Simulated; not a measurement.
# Te2Pd monolayer (1T) under uniaxial strain along the armchair direction, normal to a, with the width clamped, part 2 of 3

Aim: how do the optical modes of Te2Pd monolayer (1T) shift and split under this strain?

DFT PBEsol, scalar-relativistic, plane waves, PAW; PAW set soft_1.

So far: The structure; A rough relaxation first; Bringing the structure to rest.

### 4. Tight relaxation

Phonons need small forces and stress, so the relaxation is finished with tight tolerances on 12×12×1 k points.

File input.yaml:

```yaml
crystal:
  lattice:
    - [3.9647917863, 0.0, 0.0]
    - [-1.9823958931, 3.4336104076, 0.0]
    - [0.0, 0.0, 30.424]
  atoms:
    - { symbol: Pd, position: [0.0, 0.0, 0.328687878] }
    - { symbol: Te, position: [0.3333333333, 0.6666666667, 0.3735649888] }
    - { symbol: Te, position: [0.6666666667, 0.3333333333, 0.2838107672] }
  periodic: [true, true, false]
kpoints:
  mp_grid: { grid: [12, 12, 1] }
hamiltonian:
  xc: pbesol
  pseudopotentials: { kind: paw, paw: { folder: soft_1 }, xc_functional: pbe }
scf:
  occupations: { method: gaussian, width: 0.02 }
output:
  forces: true
  stress: true
  eigenvalues: true
  write_density: true
  write_potential: true
  elf: true
  volumetric_format: npy
relax:
  adjacent_minimum: "off"
  f_tol: 0.001
  max_steps: 60
  cell: { stress_2d_tol: 0.002 }
```

Started as:

```bash
dft run input.yaml --threads 4 --pin off --max-ram 16384MiB --backend cpu --events-out ev --progress --plain --runs-dir out
```

Numbers of over 12 decimals in the logs are rounded to 6 here.

Output:

```text
[...]
Crystal: 3 atoms, lattice volume = 414.179 Å³
Basis set: ecut = 420 eV, 8201 PW (Γ), exchange–correlation on 54×54×432 points (8 copies of the dense FFT grid, shifted against one another)
Bands: 30, of which v1, the nominal top of the filled ones, is band 25 counted from 1 (24 counted from 0)
Symmetry: 12 space group operations
[...]
k-points: 19 of 144
[...]
° read free of the cell's end (the report's vacuum.weakly_bound_levels)
--- Relaxed structure (2 steps of the walk, 2 accepted, 1 SCFs on fresh bases) ---
[...]
cell:  # Å, volume = 414.0893 Å³
    - [3.964364, -2.8864408086708076e-11, 0]
    - [-1.982182, 3.433240, 0]
    - [0, 0, 30.424]
  atoms:
    - { symbol: Pd, position: [0, 0, 0.328687878] }
    - { symbol: Te, position: [0.333333, 0.666667, 0.373571] }
    - { symbol: Te, position: [0.666667, 0.333333, 0.283805] }
[key lines of the parts left out:]
SCF converged after 11 iterations
Free energy (F): -20710.537117 eV
Fermi energy:    -4.468489 eV
P = ½ c Tr σ = -0.0005 N/m
```

The job ended after 6.3 s (4 threads of AMD EPYC 9R45, shared host; peak memory 0.87 GiB; 23 s of CPU time).

Little changed from the start: no atom moved by 0.005 Å and no cell edge by 0.1 %.

Numbers from this step:

| Quantity | Value |
| --- | --- |
| gap on the k-mesh | 0.2424 eV |
| area per atom | 4.537 Å² |

Electrostatic potential energy in the ac plane at fractional y = 0.333, with atoms of Te within 0.2 Å of it. With pseudopotentials it is smooth inside the atoms' cores, unlike the true potential.

Ten even steps from '_' (-11 eV) to '@' (0 eV), each cell a mean:
```
@@@@@@@@@@@@@@@@@@@@@@@@@@@@
@@@@@@@@@@@@@@@@@@@@@@@@@@@@
@@@@@@@@@@@@@@@@@@@@@@@@@@@@
@@@@@@@@@@@@@@@@@@@@@@@@@@@@
@@@@@@@@@@@@@@@@@@@@@@@@@@@@
@@@@@@@@@@@@@@@@@@@@@@@@@@@@
@@@@@@@@@@@@@@@@@@@@@@@@@@@@
@@@@@@@@@@@@@@@@@@@@@@@@@@@@
@@@@@@@@@@@@@@@@@@@@@@@@@@@@
@@@@@@@@@@@@@@@@@@@@@@@@@@@@
@@@@@@@@@@@@@@@@@@@@@@@@@@@@
@@@@@@@@@@@@@@@@@@@@@@@@@@@@
@@@@@@@@@@@@@@@@@@@@@@@@@@@@
@@@@@@@@@@@@@@@@@@@@@@@@@@@@
++==----++**##%%@@@@@@%%%%##
==::..::==**##%%%%%%%%%%##**
++++++++++==::....::..__..--
**%%%%%%##--..__..----____::
@@@@@@@@@@@@@@%%%%####%%%%@@
@@@@@@@@@@@@@@@@@@@@@@@@@@@@
@@@@@@@@@@@@@@@@@@@@@@@@@@@@
@@@@@@@@@@@@@@@@@@@@@@@@@@@@
@@@@@@@@@@@@@@@@@@@@@@@@@@@@
@@@@@@@@@@@@@@@@@@@@@@@@@@@@
```
Columns run along a (4.0 Å; values clipped at the 3rd and 97th percentile), rows up along c (30.4 Å). Atoms in or near the plane, at fractional coordinates: Te at (0.67, 0.28).

ELF in the ac plane at fractional y = 0.333, with atoms of Te within 0.2 Å of it. It is the smooth field of the valence electrons, not physical close to the nuclei.

Values, 24 rows by 14 columns, each cell a mean:
```
0.00 0.00 0.00 0.00 0.00 0.00 0.00 0.00 0.00 0.00 0.00 0.00 0.00 0.00
0.00 0.00 0.00 0.00 0.00 0.00 0.00 0.00 0.00 0.00 0.00 0.00 0.00 0.00
0.00 0.00 0.00 0.00 0.00 0.00 0.00 0.00 0.00 0.00 0.00 0.00 0.00 0.00
0.00 0.00 0.00 0.00 0.00 0.00 0.00 0.00 0.00 0.00 0.00 0.00 0.00 0.00
0.00 0.00 0.00 0.00 0.00 0.00 0.00 0.00 0.00 0.00 0.00 0.00 0.00 0.00
0.00 0.00 0.00 0.00 0.00 0.00 0.00 0.00 0.00 0.00 0.00 0.00 0.00 0.00
0.00 0.00 0.00 0.00 0.00 0.00 0.00 0.00 0.00 0.00 0.00 0.00 0.00 0.00
0.00 0.00 0.00 0.00 0.00 0.00 0.00 0.00 0.00 0.00 0.00 0.00 0.00 0.00
0.00 0.00 0.00 0.00 0.00 0.00 0.00 0.00 0.00 0.00 0.00 0.00 0.00 0.00
0.00 0.00 0.00 0.00 0.00 0.00 0.00 0.00 0.00 0.00 0.00 0.00 0.00 0.00
0.00 0.00 0.00 0.00 0.00 0.00 0.00 0.00 0.00 0.00 0.00 0.00 0.00 0.00
0.00 0.00 0.00 0.00 0.00 0.00 0.00 0.00 0.00 0.00 0.00 0.00 0.00 0.00
0.01 0.02 0.02 0.02 0.01 0.01 0.01 0.00 0.00 0.00 0.00 0.00 0.00 0.01
0.22 0.29 0.33 0.31 0.25 0.16 0.08 0.03 0.01 0.01 0.01 0.02 0.05 0.11
0.56 0.61 0.63 0.62 0.58 0.46 0.29 0.11 0.04 0.02 0.03 0.07 0.21 0.39
0.40 0.44 0.45 0.45 0.42 0.34 0.25 0.15 0.11 0.10 0.10 0.13 0.21 0.30
0.34 0.25 0.22 0.23 0.30 0.42 0.45 0.39 0.31 0.26 0.28 0.36 0.44 0.44
0.49 0.24 0.11 0.17 0.40 0.60 0.59 0.45 0.32 0.26 0.28 0.40 0.55 0.61
0.19 0.06 0.02 0.03 0.13 0.35 0.53 0.65 0.70 0.72 0.71 0.67 0.58 0.43
0.01 0.00 0.00 0.00 0.01 0.03 0.05 0.10 0.13 0.14 0.13 0.11 0.07 0.04
0.00 0.00 0.00 0.00 0.00 0.00 0.00 0.00 0.00 0.00 0.00 0.00 0.00 0.00
0.00 0.00 0.00 0.00 0.00 0.00 0.00 0.00 0.00 0.00 0.00 0.00 0.00 0.00
0.00 0.00 0.00 0.00 0.00 0.00 0.00 0.00 0.00 0.00 0.00 0.00 0.00 0.00
0.00 0.00 0.00 0.00 0.00 0.00 0.00 0.00 0.00 0.00 0.00 0.00 0.00 0.00
```
Columns run along a (4.0 Å), rows up along c (30.4 Å). Atoms in or near the plane, at fractional coordinates: Te at (0.67, 0.28).

Valence density in the ac plane at fractional y = 0.333, with atoms of Te within 0.2 Å of it. It is the smooth field of the valence electrons, not physical close to the nuclei.

Ten steps, logarithmic in the rise over the least value, from '_' (0.00 × 1e0 e/Å³) to '@' (7.64 × 1e0 e/Å³), each cell a mean:
```
____________________________
____________________________
____________________________
____________________________
____________________________
____________________________
____________________________
____________________________
____________________________
____________________________
____________________________
____________________________
____________________________
____________________________
::::----::::..__________....
----====--::::..........::::
------------==++##%%%%**==--
::......::--==##@@@@@@##++--
______________............__
____________________________
____________________________
____________________________
____________________________
____________________________
```
Columns run along a (4.0 Å), rows up along c (30.4 Å). Atoms in or near the plane, at fractional coordinates: Te at (0.67, 0.28).

The largest force component left is 0.30 meV/Å, within the tolerances set.

### 5. Modes at rest

The force constants come from the linear response of the density to a displacement.

The modes at rest are the reference of the series.

input.yaml, the sections that differ from step 4:

```yaml
crystal:
  lattice:
    - [3.964364127, 0.0, 0.0]
    - [-1.9821820635, 3.4332400439, 0.0]
    - [0.0, 0.0, 30.424]
  atoms:
    - { symbol: Pd, position: [0.0, 0.0, 0.328687878] }
    - { symbol: Te, position: [0.3333333333, 0.6666666667, 0.3735710559] }
    - { symbol: Te, position: [0.6666666667, 0.3333333333, 0.2838047001] }
  periodic: [true, true, false]
output:
  eigenvalues: true
phonons:
  method: dfpt
# kpoints, hamiltonian, scf: as in step 4
# relax: removed
```

Output:

```text
Warning: crystal.symmetry: narrowed to the stabiliser of the run's FFT grids — unitary ops 12 → 6. A phonons.method: dfpt run fills in the rows of the dynamical matrix that it does not solve by its symmetry operations, which is exact only for operations that map its FFT grids onto themselves: filled in by any other, the frequencies could depend on the order in which like atoms are typed, or, by more than the grids' own error, on where the crystal sits among the grids' points. Excluded: 6 operations. The run can therefore solve more perturbations, solve them on more k-points, or both, and cost more. [rest of the remark cut]
[...]
Crystal: 3 atoms, lattice volume = 414.089 Å³
Basis set: ecut = 420 eV, 8201 PW (Γ), exchange–correlation on 54×54×432 points (8 copies of the dense FFT grid, shifted against one another)
Bands: 30, of which v1, the nominal top of the filled ones, is band 25 counted from 1 (24 counted from 0)
Symmetry: 12 space group operations
k-points: 43 of 144 (irreducible under 2 space group operations, time reversal used)
[...]
SCF iter   1: F=—  HF=-20714.157301 eV  |F-HF|=—  |Δ(HF+E_count)|=         —  Δρ=6.44e-2  dr2=2.58e1  ethr=3.10e-3  ⟨swp⟩=18.9  Hψ=10367  notcnv=0
[...]
SCF iter  13: F=-20710.537117 eV  HF=-20710.537117 eV  |F-HF|=1.42e-10  |Δ(HF+E_count)|=  1.38e-10  Δρ=1.41e-8  dr2=8.20e-13  ethr=1.00e-12  ⟨swp⟩=23.6  Hψ=10010  notcnv=0
SCF 1 converged in 13 iterations: F = -20710.537117 eV  dr2 = 8.20e-13
[...]
DFPT response loops at Γ: preconditioner auto → none (the input reference at scf.mixing.eps_inf says where Resta's filter doesn't serve); β = 0.50; Broyden in place of MSR1
SCF converged after 13 iterations
Free energy (F): -20710.537117 eV
[...]
Internal energy: -20710.537117 eV  (E = F + TS)
E sigma→0 (E₀):  -20710.537117 eV
Fermi energy:    -4.468489 eV
[...]
--- Band table (eV; the first three rows and the last of 43) ---
  k-point 0: bands = [... 21 lower, -6.6774, -5.3688, -4.5888, -4.5888, -2.8299, -2.8299, -0.6735 (-0.6746°), -0.6290, ... 1 higher]
  k-point 1: bands = [... 21 lower, -6.7496, -5.2643, -4.9396, -4.6970, -3.2976, -2.9030, -0.5250 (-0.5265°), -0.3957, ... 1 higher]
  k-point 2: bands = [... 21 lower, -6.9900, -5.6768, -5.0268, -4.9589, -4.1270, -3.0173, -0.2290 (-0.2308°), -0.1098, ... 1 higher]
  k-point 42: bands = [... 21 lower, -7.8655, -7.2076, -6.8978, -5.8982, -4.3464, -3.5327, 0.5448 (0.5449°), 0.7157, ... 1 higher]
  ° read free of the cell's end (the report's vacuum.weakly_bound_levels)
--- Phonons (Γ-DFPT): 6 representative perturbations + reference, on 43 of 144 k-points (Σ response iterations 24) ---
  ASR residual: 4.246e-5 → 0.000e0 eV/Å²; symmetrization residual: 4.637e-5 eV/Å²
  The last average, over the group as it would stand without the narrowing to the FFT grids, took up to 1.189e-5 eV/Å² of the zone centre's force constants
  ASR residual per site (eV/Å²): 4.25e-5 1.33e-5 2.21e-5
  Γ frequencies (cm⁻¹): 0.00 0.00 0.00 122.13 122.13 141.63 201.35 201.35 205.06
  non-analytic LO–TO correction: not included (Born effective charges unavailable; polar crystals: no LO–TO splitting at Γ)
```

It took 38 s on 4 threads; peak memory 2 GiB; 2.3 min of CPU time.

This step gave:

```yaml
sum_rule_residual_before_enforcement: 4.25e-5 eV/Å²
point_group: -3m
highest_optical_mode_at_the_zone_centre_no_lo_to_term: 205.1 cm⁻¹
lowest_optical_zone_centre_mode: 122.1 cm⁻¹
```

Without the LO-TO term. Patterns of degenerate modes are one choice out of their space. Modes at Γ, with each element's share of the kinetic energy:

```tsv
mode	frequency (cm⁻¹)	symmetry	Pd %	Te %
1	0.0	acoustic	29	71
2	0.0	acoustic	29	71
3	0.0	acoustic	29	71
4	122.1	Eg	0	100
5	122.1	Eg	0	100
6	141.6	A1g	0	100
7	201.3	Eu	71	29
8	201.3	Eu	71	29
9	205.1	A2u	71	29
```

Displacements in mode 4 (122.1 cm⁻¹), the largest set to 1:
```
Pd1  0.00  0.00  0.00
Te2 -0.03  1.00  0.00
Te3  0.03 -1.00  0.00
```

Displacements in mode 6 (141.6 cm⁻¹), the largest set to 1:
```
Pd1  0.00  0.00  0.00
Te2  0.00  0.00 -1.00
Te3  0.00  0.00  1.00
```

Before it was imposed, the acoustic sum rule was missed by 4.2e-5 eV/Å². Small misses are needed for a sound result but don't prove that mesh and cutoff are converged. The lowest optical mode is real, 122 cm⁻¹.

### 6. Relaxation of a member: uniaxial strain of -1 % along the armchair direction, normal to a, with the width clamped

The cell takes a uniaxial strain of -1 % along the armchair direction, normal to a, with the width clamped. The cell is held, and the atoms relax in it.

Edit input.yaml of step 5 so:

```diff
@@ -3,3 +3,3 @@
     - [3.964364127, 0.0, 0.0]
-    - [-1.9821820635, 3.4332400439, 0.0]
+    - [-1.9821820635, 3.3989076434, 0.0]
     - [0.0, 0.0, 30.424]
@@ -18,4 +18,8 @@
 output:
+  forces: true
+  stress: true
   eigenvalues: true
-phonons:
-  method: dfpt
+relax:
+  adjacent_minimum: "off"
+  f_tol: 0.001
+  max_steps: 60
```

Output:

```text
[...]
--- Relaxed structure (5 steps of the walk, 4 accepted, 0 SCFs on fresh bases) ---
  F+E_penalty+E_count = -20710.53486957 eV   max|allowed force component| = 5.261e-6 eV/Å
  cell:  # Å, volume = 409.9484 Å³
    - [3.964364127, 0.0, 0.0]
    - [-1.9821820635, 3.3989076434, 0.0]
    - [0.0, 0.0, 30.424]
  atoms:
    - { symbol: Pd, position: [0.0, 0.0, 0.328687878] }
    - { symbol: Te, position: [0.334510, 0.669020, 0.373946] }
    - { symbol: Te, position: [0.665490, 0.330980, 0.283430] }
[key lines of the parts left out:]
SCF converged after 4 iterations
Free energy (F): -20710.534870 eV
Fermi energy:    -4.434501 eV
P = ½ c Tr σ = 0.3479 N/m
```

It took 17 s on 4 threads; peak memory 0.99 GiB; 66 s of CPU time.

Relaxation path:

```tsv
step	energy less that of the first step (eV)	largest force component (eV/Å)
1	0.0000	0.1102
2	0.0050	0.2378
3	-0.0017	0.0095
4	-0.0017	0.0017
5	-0.0017	0.0000
```

Relaxation step 2 was tried and not accepted.

Forces are held to the 4 operations that the run works with; a distortion that breaks them can't arise in this run.

The atoms that moved most (Å):

```tsv
atom	dx	dy	dz	length
Te2	0.000	0.008	0.011	0.014
Te3	0.000	-0.008	-0.011	0.014
```

Final coordinates:

```xyz
3
Lattice="3.9644 0.0000 0.0000 -1.9822 3.3989 0.0000 0.0000 0.0000 30.4240" Properties=species:S:1:pos:R:3
Pd    0.0000    0.0000   10.0000
Te    0.0000    2.2739   11.3769
Te    1.9822    1.1250    8.6231
```

This step gave:

* gap on the k-mesh: 0.1261 eV
* area per atom: 4.492 Å²

The largest force component left is 0.0053 meV/Å.

### 7. Zone-centre modes of the member: uniaxial strain of -1 % along the armchair direction, normal to a, with the width clamped

The zone-centre modes follow for uniaxial strain of -1 % along the armchair direction, normal to a, with the width clamped.

input.yaml, the sections that differ from step 6:

```yaml
crystal:
  lattice:
    - [3.964364127, 0.0, 0.0]
    - [-1.9821820635, 3.3989076434, 0.0]
    - [0.0, 0.0, 30.424]
  atoms:
    - { symbol: Pd, position: [0.0, 0.0, 0.328687878] }
    - { symbol: Te, position: [0.3345100037, 0.6690200074, 0.373946082] }
    - { symbol: Te, position: [0.6654899963, 0.3309799926, 0.283429674] }
  periodic: [true, true, false]
output:
  eigenvalues: true
phonons:
  method: dfpt
# kpoints, hamiltonian, scf: as in step 6
# relax: removed
```

Output:

```text
[...]
Crystal: 3 atoms, lattice volume = 409.948 Å³
Basis set: ecut = 420 eV, 8121 PW (Γ), exchange–correlation on 54×54×432 points (8 copies of the dense FFT grid, shifted against one another)
Bands: 30, of which v1, the nominal top of the filled ones, is band 25 counted from 1 (24 counted from 0)
Symmetry: 4 space group operations
k-points: 43 of 144 (irreducible under 2 space group operations, time reversal used)
[...]
SCF iter   1: F=—  HF=-20714.150614 eV  |F-HF|=—  |Δ(HF+E_count)|=         —  Δρ=6.46e-2  dr2=2.57e1  ethr=3.10e-3  ⟨swp⟩=18.8  Hψ=10279  notcnv=0
[...]
SCF iter  13: F=-20710.534870 eV  HF=-20710.534870 eV  |F-HF|=6.55e-11  |Δ(HF+E_count)|=  5.20e-10  Δρ=1.53e-8  dr2=1.53e-12  ethr=1.00e-12  ⟨swp⟩=23.4  Hψ=9659  notcnv=0
SCF 1 converged in 13 iterations: F = -20710.534870 eV  dr2 = 1.53e-12
[...]
SCF converged after 13 iterations
Free energy (F): -20710.534870 eV
[...]
Internal energy: -20710.534870 eV  (E = F + TS)
E sigma→0 (E₀):  -20710.534870 eV
Entropy (-TS):   -0.000000 eV (-0.000 meV/atom)
Fermi energy:    -4.434488 eV
[...]
--- Band table (eV; the first three rows and the last of 43) ---
  k-point 0: bands = [... 21 lower, -6.7076, -5.3976, -4.5808, -4.4954, -2.7836, -2.7745, -0.6679 (-0.6691°), -0.5943, ... 1 higher]
  k-point 1: bands = [... 21 lower, -6.7747, -5.2815, -4.8639, -4.6883, -3.2585, -2.8656, -0.5206 (-0.5221°), -0.3723, ... 1 higher]
  k-point 2: bands = [... 21 lower, -6.9990, -5.6124, -5.0175, -4.9836, -4.1066, -2.9977, -0.2195 (-0.2213°), -0.0928, ... 1 higher]
  k-point 42: bands = [... 21 lower, -7.8770, -7.1977, -6.8961, -5.9155, -4.3608, -3.5294, 0.5527 (0.5527°), 0.7073, ... 1 higher]
  ° read free of the cell's end (the report's vacuum.weakly_bound_levels)
[...]
ASR residual: 8.643e-5 → 0.000e0 eV/Å²; symmetrization residual: 4.394e-5 eV/Å²
[...]
ASR residual per site (eV/Å²): 8.64e-5 2.68e-5 2.30e-5
  Γ frequencies (cm⁻¹): 0.00 0.00 0.00 122.22 122.94 142.07 203.42 204.20 206.96
[...]
```

It took 53 s on 4 threads; peak memory 2 GiB.

This step gave:

```
sum-rule residual before enforcement                    : 8.64e-5 eV/Å²
point group                                             : 2/m
highest optical mode at the zone centre (no LO-TO term) : 207.0 cm⁻¹
lowest optical zone-centre mode                         : 122.2 cm⁻¹
```

Without the LO-TO term. Patterns of degenerate modes are one choice out of their space. Modes at Γ, with each element's share of the kinetic energy:

```tsv
mode	frequency (cm⁻¹)	symmetry	Pd %	Te %
1	0.0	acoustic	29	71
2	0.0	acoustic	29	71
3	0.0	acoustic	29	71
4	122.2	Bg	0	100
5	122.9	Ag	0	100
6	142.1	Ag	0	100
7	203.4	Au	71	29
8	204.2	Bu	71	29
9	207.0	Bu	71	29
```

The lowest optical mode is real, 122 cm⁻¹, and the highest lies at 207.0 cm⁻¹.

### 8. A member of the series: uniaxial strain of +5 % along the armchair direction, normal to a, with the width clamped

The cell takes a uniaxial strain of +5 % along the armchair direction, normal to a, with the width clamped. The cell is held, and the atoms relax in it.

input.yaml, the sections that differ from step 7:

```yaml
crystal:
  lattice:
    - [3.964364127, 0.0, 0.0]
    - [-1.9821820635, 3.6049020459, 0.0]
    - [0.0, 0.0, 30.424]
  atoms:
    - { symbol: Pd, position: [0.0, 0.0, 0.328687878] }
    - { symbol: Te, position: [0.3293522959, 0.6587045919, 0.3721283382] }
    - { symbol: Te, position: [0.6706477041, 0.3412954081, 0.2852474178] }
  periodic: [true, true, false]
output:
  forces: true
  stress: true
  eigenvalues: true
relax:
  adjacent_minimum: "off"
  f_tol: 0.001
  max_steps: 60
# kpoints, hamiltonian, scf: as in step 7
# phonons: removed
```

Output:

```text
[...]
Crystal: 3 atoms, lattice volume = 434.794 Å³
Basis set: ecut = 420 eV, 8487 PW (Γ), exchange–correlation on 54×60×432 points (8 copies of the dense FFT grid, shifted against one another)
Bands: 30, of which v1, the nominal top of the filled ones, is band 25 counted from 1 (24 counted from 0)
Symmetry: 4 space group operations
[...]
--- Relaxed structure (5 steps of the walk, 4 accepted, 0 SCFs on fresh bases) ---
  F+E_penalty+E_count = -20710.48379296 eV   max|allowed force component| = 4.704e-5 eV/Å
  cell:  # Å, volume = 434.7938 Å³
    - [3.964364127, 0.0, 0.0]
    - [-1.9821820635, 3.6049020459, 0.0]
    - [0.0, 0.0, 30.424]
  atoms:
    - { symbol: Pd, position: [0, 0, 0.328688] }
    - { symbol: Te, position: [0.328529, 0.657059, 0.371776] }
    - { symbol: Te, position: [0.671471, 0.342941, 0.285600] }
[key lines of the parts left out:]
SCF converged after 4 iterations
Free energy (F): -20710.483793 eV
Fermi energy:    -4.489996 eV
P = ½ c Tr σ = -1.5736 N/m
```

It took 17 s on 4 threads; peak memory 1 GiB; 65 s of CPU time.

[end of part 2 of 3]

[Logs are printed without paths, hosts, clocks, repeated set-up lines and the standing remarks that a program may print on its own settings, such as how far it seeks lower states.]

[Hosts, paths, dates, database ids (printed as entryN), source tags and the programs' standing remarks are cut or masked in the printed files.]
